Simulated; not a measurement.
# CdSe/CdS: band offsets and transmission through a thin layer

Is the second crystal in CdSe/CdS a barrier for electrons, for holes, or both? The lead is CdSe zinc blende(001) and the layer set into it CdS zinc blende(001), on a common net of side 4.384 Å (+0.0 % and +4.4 % against typed lattice constants near PBE's). Layer spacings come from each crystal relaxed along the normal on that net, and the joins take bond lengths estimated from both crystals. The first steps treat the bulk crystals alone. A measured valence offset exists (0.42 eV, CdSe higher) and is compared at the end.

Calculated with an electronic-structure code; PBE DFT, plane waves, PAW files, in the first sound run; inputs show where later runs differ.

Most raw output is cut from this account.

## Step 1: The starting structure

It takes space group I-4m2 (No. 119, tetragonal). Conventional cell: a = 4.384 Å, b = 4.384 Å, c = 5.758 Å, α = 90.00°, β = 90.00°, γ = 90.00°. Nearest to Cd lie 4 S at 2.62 Å. Nearest to S lie 4 Cd at 2.62 Å. Farther neighbours and most contacts between anions are not listed.

## Step 2: Relaxing along the normal, strain 0.0438, crystal CdS zinc blende(001)

The crystal is held to the common net and relaxed along the normal.

input.yaml reads:

```yaml
crystal:
  lattice:
    - [4.384, 0.0, 0.0]
    - [0.0, 4.384, 0.0]
    - [0.0, 0.0, 5.7580614198]
  atoms:
    - { symbol: Cd, position: [0.0, 0.0, 0.0] }
    - { symbol: S, position: [0.5, 0.0, 0.25] }
    - { symbol: Cd, position: [0.5, 0.5, 0.5] }
    - { symbol: S, position: [0.0, 0.5, 0.75] }
kpoints:
  mp_grid: { grid: [6, 6, 4] }
scf:
  occupations: { method: fixed }
  max_iter: 120
hamiltonian:
  xc: pbe
output: {}
relax:
  f_tol: 0.01
  max_steps: 40
  cell: { fix: [a, b, angles] }
```

Started as:

```sh
$ dft run input.yaml --threads 4 --pin off --max-ram 10240MiB --backend cpu --events-out ev --progress --plain --runs-dir out
```

It took 6.8 s on 4 threads of Arm Neoverse V1, shared host; peak memory 0.4 GiB; 26 s of CPU time.

The steps of the relaxation:

```tsv
step	energy less that of the first step (eV)	largest force component (eV/Å)	pressure (GPa)	volume (Å³)
1	0.0000	0.0000	-2.95	110.67
2	-0.0276	0.0000	-1.71	107.16
3	-0.0293	0.0000	-1.28	106.08
4*	-0.0283	0.0000	-1.28	106.08
```

Relaxation steps marked * repeat the geometry before them on a plane-wave basis chosen anew for their cell, so energy and pressure can jump there.

The run keeps the 16 symmetry operations that it works with, so distortions that break them were not tested.

```tsv
conventional cell, symmetrised	before	after	change
a (Å)	4.384	4.384	+0.0 %
b (Å)	4.384	4.384	+0.0 %
c (Å)	5.758	5.519	-4.1 %
volume (Å³/atom)	27.67	26.52	-4.1 %
```

Final coordinates:

```xyz
4
Lattice="4.3840 0.0000 0.0000 0.0000 4.3840 0.0000 0.0000 0.0000 5.5194" Properties=species:S:1:pos:R:3 pbc="T T T"
Cd    0.0000    0.0000    0.0000
S     2.1920    0.0000    1.3799
Cd    2.1920    2.1920    2.7597
S     0.0000    2.1920    4.1396
```

This step gave:

| Item | Value |
| --- | --- |
| free energy | -18315.5962 eV |
| Fermi energy | 6.162 eV |
| pressure | -1.285 GPa |

The cell shrank by 4.1 % in volume.

## Step 3: Band edges, strain 0.0438, crystal CdS zinc blende(001)

The band edges of this cell are searched, off the mesh as well.

input.yaml, as its differences from that of step 2:

```diff
@@ -4,3 +4,3 @@
     - [0.0, 4.384, 0.0]
-    - [0.0, 0.0, 5.7580614198]
+    - [0.0, 0.0, 5.5194100344]
   atoms:
@@ -12,2 +12,3 @@
   mp_grid: { grid: [6, 6, 4] }
+  band_path: { path: [VBM, CBM], npoints: 24 }
 scf:
@@ -17,6 +18,7 @@
   xc: pbe
-output: {}
-relax:
-  f_tol: 0.01
-  max_steps: 40
-  cell: { fix: [a, b, angles] }
+output:
+  eigenvalues: true
+checkpoint:
+  write: CdS.run
+  compress: false
+  write_wavefunctions: false
```

The job ended after 8.6 s (4 threads; peak memory 0.38 GiB).

Numbers from this step:

| Quantity | Value |
| --- | --- |
| free energy | -18315.5963 eV |
| gap on the k-mesh | 0.7995 eV |
| gap on path | 0.7995 eV, by band count; negative where bands overlap |
| edge places on path | 0, 0 1/A along the path |

Levels at VBM (eV): -7.67, -7.67, -7.62, -7.51, -7.38, -7.38, -7.30, -7.26, -7.20, -6.77, -3.37, -2.08, -2.08, -0.27, -0.27, 0.00, 0.80, 3.32, 3.45, 6.44, 6.44, 6.44.

The searched edges give 0.800 eV, as on the mesh.

## Step 4: Relaxing along the normal, strain 0, crystal CdSe zinc blende(001)

System of this step: CdSe. Symmetry: F-43m, No. 216, cubic system. Conventional cell: a = 6.200 Å, b = 6.200 Å, c = 6.200 Å, α = 90.00°, β = 90.00°, γ = 90.00°. Nearest to Cd lie 4 Se at 2.68 Å. Se has 4 Cd at 2.68 Å nearest. Farther neighbours and most contacts between anions are not listed.

input.yaml reads:

```yaml
crystal:
  lattice:
    - [4.384, 0.0, 0.0]
    - [0.0, 4.384, 0.0]
    - [0.0, 0.0, 6.2000614198]
  atoms:
    - { symbol: Cd, position: [0.0, 0.0, 0.0] }
    - { symbol: Se, position: [0.5, 0.0, 0.25] }
    - { symbol: Cd, position: [0.5, 0.5, 0.5] }
    - { symbol: Se, position: [0.0, 0.5, 0.75] }
kpoints:
  mp_grid: { grid: [6, 6, 4] }
scf:
  occupations: { method: fixed }
  max_iter: 120
hamiltonian:
  xc: pbe
output: {}
relax:
  f_tol: 0.01
  max_steps: 40
  cell: { fix: [a, b, angles] }
```

The job ended after 7.8 s (4 threads; peak memory 0.46 GiB).

Step by step:

```tsv
step	energy less that of the first step (eV)	largest force component (eV/Å)	pressure (GPa)	volume (Å³)
1	0.0000	0.0000	-0.09	119.16
2	-0.0001	0.0000	-0.01	118.95
3*	-0.0001	0.0000	-0.01	118.95
```

Relaxation steps marked * repeat the geometry before them on a plane-wave basis chosen anew for their cell, so energy and pressure can jump there.

Forces are held to the 16 operations that the run works with; a distortion that breaks them can't arise in this run.

```tsv
cell as run	before	after	change
a (Å)	4.384	4.384	+0.0 %
b (Å)	4.384	4.384	+0.0 %
c (Å)	6.200	6.189	-0.2 %
volume (Å³/atom)	29.79	29.74	-0.2 %
```

Final coordinates:

```xyz
4
Lattice="4.3840 0.0000 0.0000 0.0000 4.3840 0.0000 0.0000 0.0000 6.1893" Properties=species:S:1:pos:R:3 pbc="T T T"
Cd    0.0000    0.0000    0.0000
Se    2.1920    0.0000    1.5473
Cd    2.1920    2.1920    3.0946
Se    0.0000    2.1920    4.6420
```

This step gave:

| Property | Result |
| --- | --- |
| free energy | -27449.5898 eV |
| Fermi energy | 6.702 eV |
| pressure | -0.008414 GPa |

## Step 5: The bulk crystal and its band edges, strain 0, crystal CdSe zinc blende(001)

The band edges of the next crystal.

input.yaml, as its differences from that of step 4:

```diff
@@ -4,3 +4,3 @@
     - [0.0, 4.384, 0.0]
-    - [0.0, 0.0, 6.2000614198]
+    - [0.0, 0.0, 6.1892934793]
   atoms:
@@ -12,2 +12,3 @@
   mp_grid: { grid: [6, 6, 4] }
+  band_path: { path: [VBM, CBM], npoints: 24 }
 scf:
@@ -17,6 +18,7 @@
   xc: pbe
-output: {}
-relax:
-  f_tol: 0.01
-  max_steps: 40
-  cell: { fix: [a, b, angles] }
+output:
+  eigenvalues: true
+checkpoint:
+  write: CdSe.run
+  compress: false
+  write_wavefunctions: false
```

Run time: 16 s. Hardware: 4 threads; peak memory 0.45 GiB; 59 s of CPU time.

This step gave:

* gap on the k-mesh: 0.4905 eV
* gap on path: 0.4905 eV, by band count; negative where bands overlap

Levels at VBM (eV): -7.76, -7.76, -7.76, -7.59, -7.54, -7.54, -7.44, -7.44, -7.39, -7.13, -3.83, -1.68, -1.68, 0.00, 0.00, 0.00, 0.49, 3.24, 3.69, 5.93, 5.93, 5.93.

The searched edges give 0.490 eV, as on the mesh.

## Step 6: Transmission through the layer, stack CdSe 12 / CdS 2, barrier thickness 2.71 Å

This step: PBE DFT, plane waves, PAW files; ballistic transmission by layer matching, the first crystal as both leads.

System of this step: CdSe (12) / CdS (2). The cell holds 14 atoms: 7 Cd, 6 Se and 1 S. Cell: a = 4.384 Å, b = 4.384 Å, c = 21.546 Å, α = 84.2°, β = 84.2°, γ = 90.0°. Regions: 0: CdSe, 12 atoms (6 Cd and 6 Se); 1: CdS, 2 atoms (1 Cd and 1 S). The structure's axis is c.

The layer is set into the first crystal, whose middle serves as both leads. T(E) is solved over a window about the lead's gap, at the wavevectors (0, 0).

input.yaml reads:

```yaml
crystal:
  lattice:
    - [4.384, 0.0, 0.0]
    - [0.0, 4.384, 0.0]
    - [2.192, 2.192, 21.3222197147]
  atoms:
    - { symbol: Cd, position: [0.0, 0.0, 0.0] }
    - { symbol: Se, position: [0.4637157062, -0.0362842938, 0.0725685876] }
    - { symbol: Cd, position: [0.4274314124, 0.4274314124, 0.1451371753] }
    - { symbol: Se, position: [-0.1088528814, 0.3911471186, 0.2177057629] }
    - { symbol: Cd, position: [-0.1451371753, -0.1451371753, 0.2902743505] }
    - { symbol: Se, position: [0.3185785309, -0.1814214691, 0.3628429381] }
    - { symbol: Cd, position: [0.2822942371, 0.2822942371, 0.4354115258] }
    - { symbol: Se, position: [-0.2539900567, 0.2460099433, 0.5079801134] }
    - { symbol: Cd, position: [-0.2902743505, -0.2902743505, 0.580548701] }
    - { symbol: Se, position: [0.1734413557, -0.3265586443, 0.6531172887] }
    - { symbol: Cd, position: [0.1371570619, 0.1371570619, 0.7256858763] }
    - { symbol: Se, position: [-0.399127232, 0.100872768, 0.7982544639] }
    - { symbol: Cd, position: [-0.436559178, -0.436559178, 0.8731183559] }
    - { symbol: S, position: [0.0310836724, -0.4689163276, 0.9378326552] }
kpoints:
  mp_grid: { grid: [6, 6, 1] }
scf:
  occupations: { method: fermi_dirac, width: 0.02585 }
  max_iter: 120
hamiltonian:
  xc: pbe
output:
  eigenvalues: true
  transmission:
    leads: [[5, 7]]
    kpoints: [[0.0, 0.0]]
    e_range: [-1.75, 2.25]
    de: 0.05
  write_potential: true
  write_density: true
  volumetric_format: npy
```

It took 49 s on 4 threads; peak memory 1.8 GiB.

Numbers from this step:

```yaml
free_energy: -91506.5425 eV
fermi_energy: 6.909 eV
potential_step_in_the_lower_lead: 6.1 meV
slowest_decay_in_the_lead_at_its_filling_level: 0.0408 Å⁻¹
```

One spin. Transmission, mean over the listed wavevectors against energy, zero at the Fermi level:

```tsv
energy (eV)	transmission, mean over the listed wavevectors
-1.75	1.68
-1.65	1.88
-1.55	2.01
-1.45	2.11
-1.30	2.22
-1.20	2.27
-1.10	2.31
-1.00	2.34
-0.90	2.36
-0.80	2.37
-0.75	2.37
-0.65	2.36
-0.55	2.33
-0.45	2.25
-0.35	2.03
-0.25	0.858
-0.15	0
0.00	0
0.10	0
0.20	0
0.30	0.998
0.40	0.998
0.50	0.998
0.65	0.998
0.75	0.998
0.85	0.998
0.95	0.998
1.05	0.998
1.15	0.998
1.30	0.998
1.40	0.998
1.50	0.999
1.60	0.999
1.70	0.999
1.80	0.999
1.95	0.999
2.05	0.999
2.15	1.000
2.25	1.000
```

Lower lead, k parallel (0, 0); values up to 1.5 1/Å, a degenerate pair printed once or twice; energies at which all values exceed this have no row. The Im kz of the slowest decaying states by energy, zero at the Fermi level:

```tsv
energy (eV)	decay 1 (Å⁻¹)	decay 2 (Å⁻¹)	decay 3 (Å⁻¹)	decay 4 (Å⁻¹)
-1.600	1.13	1.4	1.40	-
-1.400	1.12	1.39	1.39	-
-1.200	1.10	1.38	1.38	1.50
-1.000	1.07	1.37	1.37	1.49
-0.800	1.05	1.35	1.35	1.50
-0.600	1.02	1.34	1.34	-
-0.400	0.990	1.33	1.33	-
-0.200	0.0232	0.0951	0.0952	0.961
0.000	0.0408	0.209	0.209	0.898
0.200	0.0240	0.272	0.272	0.852
0.400	0.317	0.317	0.813	0.924
0.600	0.351	0.351	0.776	0.897
0.800	0.379	0.379	0.740	0.869
1.000	0.401	0.401	0.704	0.838
1.200	0.418	0.418	0.668	0.807
1.400	0.432	0.432	0.630	0.773
1.600	0.443	0.444	0.591	0.739
1.800	0.452	0.452	0.549	0.703
2.000	0.458	0.458	0.503	0.665
2.200	0.452	0.462	0.462	0.626
```

Lower lead, k parallel (0, 0). The Re kz of states that move upwards by energy, zero at the Fermi level:

```tsv
energy (eV)	channel 1 (Å⁻¹)	channel 2 (Å⁻¹)	channel 3 (Å⁻¹)
-1.75	-0.786	-0.786	-0.309
-1.60	-0.696	-0.696	-0.280
-1.45	-0.623	-0.623	-0.252
-1.35	-0.579	-0.579	-0.233
-1.20	-0.517	-0.517	-0.205
-1.05	-0.458	-0.458	-0.177
-0.90	-0.400	-0.400	-0.149
-0.80	-0.360	-0.360	-0.131
-0.65	-0.299	-0.299	-0.103
-0.50	-0.230	-0.230	-0.0741
-0.35	-0.142	-0.142	-0.0425
-0.25	-0.0198	-0.0196	-0.00991
-0.10	-	-	-
0.00	-	-	-
0.05	-	-	-
0.20	-	-	-
0.30	0.0279	-	-
0.45	0.0616	-	-
0.60	0.0894	-	-
0.75	0.116	-	-
0.85	0.132	-	-
1.00	0.158	-	-
1.15	0.182	-	-
1.30	0.207	-	-
1.40	0.224	-	-
1.55	0.249	-	-
1.70	0.274	-	-
1.85	0.299	-	-
1.95	0.316	-	-
2.10	0.342	-	-
2.25	0.369	-	-
```

At the listed wavevectors the lead's channels close after -0.25 eV and open again at +0.25 eV (grid energies). At +0.45 eV, 0.2 eV over the upper of these grid energies, the mean transmission is 1.00, and at -0.45 eV it is 2.3. In the worse lead the potential repeats within 6.1 meV, which the program lets pass.

## Step 7: Transmission through the layer, stack CdSe 12 / CdS 4, barrier thickness 5.47 Å

System of this step: CdSe (12) / CdS (4). The cell holds 16 atoms: 8 Cd, 6 Se and 2 S. Its edges and angles: a = 4.384 Å, b = 4.384 Å, c = 24.082 Å, α = 90.0°, β = 90.0°, γ = 90.0°. Regions: 0: CdSe, 12 atoms (6 Cd and 6 Se); 1: CdS, 4 atoms (2 Cd and 2 S). The structure's axis is c.

A thicker layer on the same net, with the same lead.

input.yaml reads:

```yaml
crystal:
  lattice:
    - [4.384, 0.0, 0.0]
    - [0.0, 4.384, 0.0]
    - [0.0, 0.0, 24.0819247319]
  atoms:
    - { symbol: Cd, position: [0.0, 0.0, 0.0] }
    - { symbol: Se, position: [0.5, 0.0, 0.0642524793] }
    - { symbol: Cd, position: [0.5, 0.5, 0.1285049586] }
    - { symbol: Se, position: [0.0, 0.5, 0.1927574378] }
    - { symbol: Cd, position: [0.0, 0.0, 0.2570099171] }
    - { symbol: Se, position: [0.5, 0.0, 0.3212623964] }
    - { symbol: Cd, position: [0.5, 0.5, 0.3855148757] }
    - { symbol: Se, position: [0.0, 0.5, 0.4497673549] }
    - { symbol: Cd, position: [0.0, 0.0, 0.5140198342] }
    - { symbol: Se, position: [0.5, 0.0, 0.5782723135] }
    - { symbol: Cd, position: [0.5, 0.5, 0.6425247928] }
    - { symbol: Se, position: [0.0, 0.5, 0.7067772721] }
    - { symbol: Cd, position: [0.0, 0.0, 0.7730620218] }
    - { symbol: S, position: [0.5, 0.0, 0.8303602869] }
    - { symbol: Cd, position: [0.5, 0.5, 0.8876585521] }
    - { symbol: S, position: [0.0, 0.5, 0.9449568172] }
kpoints:
  mp_grid: { grid: [6, 6, 1] }
scf:
  occupations: { method: fermi_dirac, width: 0.02585 }
  max_iter: 120
hamiltonian:
  xc: pbe
output:
  eigenvalues: true
  transmission:
    leads: [[5, 7]]
    kpoints: [[0.0, 0.0]]
    e_range: [-1.75, 2.25]
    de: 0.05
  write_potential: true
  write_density: true
  volumetric_format: npy
  elf: true
```

Elapsed: 52 s, on 4 threads; peak memory 2.1 GiB.

This step gave:

```yaml
free_energy: -100664.3435 eV
fermi_energy: 6.873 eV
potential_step_in_the_lower_lead: 6.4 meV
```

One spin. Transmission, mean over the listed wavevectors against energy, zero at the Fermi level:

energy (eV), transmission, mean over the listed wavevectors and a bar:
```
    -1.75       2.95 ##############################
    -1.60       2.87 #############################
    -1.45       2.57 ##########################
    -1.35       2.38 ########################
    -1.20       2.15 ######################
    -1.05       1.97 ####################
    -0.90       1.81 ##################
    -0.80       1.72 #################
    -0.65       1.58 ################
    -0.50       1.43 ##############
    -0.35       1.18 ############
    -0.25       0.63 ######
    -0.10       0.00 
     0.00       0.00 
     0.05       0.00 
     0.20       0.00 
     0.30       0.98 ##########
     0.45       0.99 ##########
     0.60       0.99 ##########
     0.75       0.99 ##########
     0.85       0.99 ##########
     1.00       0.99 ##########
     1.15       0.99 ##########
     1.30       0.99 ##########
     1.40       0.99 ##########
     1.55       1.00 ##########
     1.70       1.00 ##########
     1.85       1.00 ##########
     1.95       1.00 ##########
     2.10       1.00 ##########
     2.25       1.00 ##########
```

Valence density in the ca plane at fractional y = 0.000, with atoms of Cd and Se and S within 0.2 Å of it. It is the smooth field of the valence electrons, not physical close to the nuclei.

Values in e/Å³, 7 rows by 16 columns, each cell a mean:
```
 0  0  0  1 10  1  0  0  0  0  9  2  0  0  0  5
 0  0  0  0  1  0  0  0  0  0  1  0  0  0  0  0
 2  0  0  0  0  3  3  0  0  0  0  1  1  0  0  0
 6  0  0  0  0  9 11  0  0  0  0  1  1  0  0  0
 1  0  0  0  0  1  1  0  0  0  0  1  1  0  0  0
 0  0  0  0  2  0  0  0  0  0  2  1  0  0  0  1
 0  0  0  2 15  1  0  0  0  1 14  3  0  0  0  7
```
Columns run along c (16.0 Å, from fractional 0.34 to 1.00 of the cell), rows up along a (4.4 Å). Atoms in or near the plane, at fractional coordinates: Cd at (0.51, 0.00), Se at (0.58, 0.50), Cd at (0.77, 0.00), S at (0.83, 0.50).

Electrostatic potential energy in the ca plane at fractional y = 0.000, with atoms of Cd and Se and S within 0.2 Å of it. With pseudopotentials it is smooth inside the atoms' cores, unlike the true potential.

Ten even steps from '0' (-20 eV) to '9' (12 eV), each cell a mean:
```
00379999999998610002799999999986200026999999
12589999999999741125899999999998411247999999
56777899999999876567778999999998765677788999
88643468999999998887433689999999988874336899
97334337999999999984343379999999999843433699
97356526999999999973565269999999999734663599
97346427999999999973465269999999999833652699
98523258999999999985332489999999999863224799
77765689999999987777656899999999877776568999
24688999999999863246889999999998632368899999
01479999999998620013799999999997300037999999
00279999999998510002699999999986100016899999
```
Columns run along c (16.0 Å, from fractional 0.00 to 0.66 of the cell; values clipped at the 3rd and 97th percentile), rows up along a (4.4 Å). Atoms in or near the plane, at fractional coordinates: Cd at (0.00, 0.00), Se at (0.06, 0.50), Cd at (0.26, 0.00), Se at (0.32, 0.50), Cd at (0.51, 0.00), Se at (0.58, 0.50).

ELF in the ca plane at fractional y = 0.000, with atoms of Cd and Se and S within 0.2 Å of it. It is the smooth field of the valence electrons, not physical close to the nuclei.

Values, 7 rows by 16 columns, each cell a mean:
```
0.50 0.20 0.11 0.01 0.07 0.32 0.57 0.22 0.15 0.02 0.04 0.23 0.59 0.26 0.18 0.03
0.27 0.65 0.50 0.06 0.04 0.17 0.24 0.57 0.59 0.12 0.02 0.14 0.23 0.48 0.64 0.21
0.59 0.65 0.71 0.19 0.01 0.07 0.46 0.69 0.70 0.32 0.02 0.05 0.32 0.73 0.67 0.47
0.68 0.37 0.71 0.25 0.01 0.05 0.56 0.48 0.62 0.39 0.02 0.02 0.41 0.61 0.49 0.54
0.48 0.74 0.68 0.15 0.02 0.10 0.36 0.75 0.71 0.26 0.02 0.07 0.26 0.72 0.72 0.40
0.28 0.49 0.37 0.03 0.05 0.21 0.30 0.42 0.45 0.07 0.03 0.17 0.32 0.34 0.51 0.13
0.59 0.16 0.05 0.01 0.07 0.35 0.68 0.21 0.07 0.01 0.05 0.25 0.70 0.28 0.10 0.01
```
Columns run along c (16.0 Å, from fractional 0.00 to 0.66 of the cell), rows up along a (4.4 Å). Atoms in or near the plane, at fractional coordinates: Cd at (0.00, 0.00), Se at (0.06, 0.50), Cd at (0.26, 0.00), Se at (0.32, 0.50), Cd at (0.51, 0.00), Se at (0.58, 0.50).

At the listed wavevectors the lead's channels close after -0.25 eV and open again at +0.30 eV (grid energies). At +0.50 eV, 0.2 eV over the upper of these grid energies, the mean transmission is 0.99, and at -0.45 eV it is 1.4. In the worse lead the potential repeats within 6.4 meV, which the program lets pass.

(Part 1 of 3 ends here.)

[Logs are printed without paths, hosts, clocks, repeated set-up lines and the standing remarks that a program may print on its own settings, such as how far it seeks lower states.]

[Hosts, paths, dates, database ids (printed as entryN), source tags and the programs' standing remarks are cut or masked in the printed files.]
